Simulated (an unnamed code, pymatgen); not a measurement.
# From a powder pattern to the unit cell

A single-phase powder gives the lines below with neutrons of λ = 1.494 Å. It contains Pb, As and Ga. Its calculated density is 6.24 g/cm³.

The pattern is calculated, not measured: kinematic powder neutron diffraction, constant wavelength, bound coherent scattering lengths of natural elements, Lorentz factor 1/(sin² θ cos θ), nuclear scattering alone (pymatgen; isotropic B of 0.87 Å² (Pb), 1.2 Å² (As) and 1.17 Å² (Ga)). Listed are lines of intensity 0.5 or more between 5° and 60°.

2θ in degrees (relative intensity): 20.398 (0.8), 24.510 (100), 27.079 (1.3), 29.003 (1.1), 32.093 (4.1), 34.140 (5.6), 40.096 (67), 41.119 (2.6), 41.481 (35), 46.319 (23), 48.771 (50), 50.241 (1.6), 51.102 (2.5), 54.771 (4.3), 55.840 (5.9), 59.833 (5.1)

Find the lattice, the cell and the symmetry.

The lines index on tetragonal axes, where 1/d² = (h² + k²)/a² + l²/c². Least squares over the listed lines gives 1/a² = 0.056187 and 1/c² = 0.024557 Å⁻².

| 2θ (°) | 1/d² obs | hkl | 1/d² calc |
| --- | --- | --- | --- |
| 20.398 | 0.05619 | 100 | 0.05619 |
| 24.510 | 0.08074 | 101 | 0.08074 |
| 27.079 | 0.09822 | 002 | 0.09823 |
| 29.003 | 0.11237 | 110 | 0.11237 |
| 32.093 | 0.13693 | 111 | 0.13693 |
| 34.140 | 0.15442 | 102 | 0.15441 |
| 40.096 | 0.21060 | 112 | 0.21060 |
| 41.119 | 0.22101 | 003 | 0.22101 |
| 41.481 | 0.22475 | 200 | 0.22475 |
| 46.319 | 0.27720 | 103 | 0.27720 |
| 48.771 | 0.30549 | 211 | 0.30549 |
| 50.241 | 0.32297 | 202 | 0.32297 |
| 51.102 | 0.33339 | 113 | 0.33338 |
| 54.771 | 0.37916 | 212 | 0.37916 |
| 55.840 | 0.39291 | 004 | 0.39291 |
| 59.833 | 0.44576 | 203 | 0.44576 |

Cell: a = 4.2188 Å, c = 6.3814 Å; volume 113.6 Å³.

In the true structure no condition holds for general hkl: the lattice is primitive. The space group sets no further condition on zones or rows. Absences alone leave P4, P-4, P4/m, P422, P4mm, P-42m, P-4m2 and P4/mmm; intensities must choose among them.

The cell's mass is ρV/1.6605 = 427 u, which 1 × GaAs2Pb (426.77 u each) matches.

The structure behind the pattern is GaAs2Pb in P-4m2 (no. 115):

```
site  atom    x    y       z
  1d    Pb    0    0     1/2
  2g    As    0  1/2  0.2084
  1b    Ga  1/2  1/2       0
```

The structure is made up (other elements in a known structure type) and was relaxed with DFT (r2SCAN) in that symmetry; it need not be stable.

Measured cost of the runs behind these results (GaAs2Pb), all on 4 threads of Arm Neoverse V1, shared host:

| program | run | level | atoms | k-mesh | cutoff | wall time |
| --- | --- | --- | --- | --- | --- | --- |
| pymatgen | neutron powder pattern | – | – | – | – | 1.3 s |
| unnamed code | cell relaxation | r2SCAN | 4 | 6×6×5 | 500 eV | 43 s |

[Logs are printed without paths, hosts, clocks, repeated set-up lines and the standing remarks that a program may print on its own settings, such as how far it seeks lower states.]

[A formula made up here can match a known compound.]
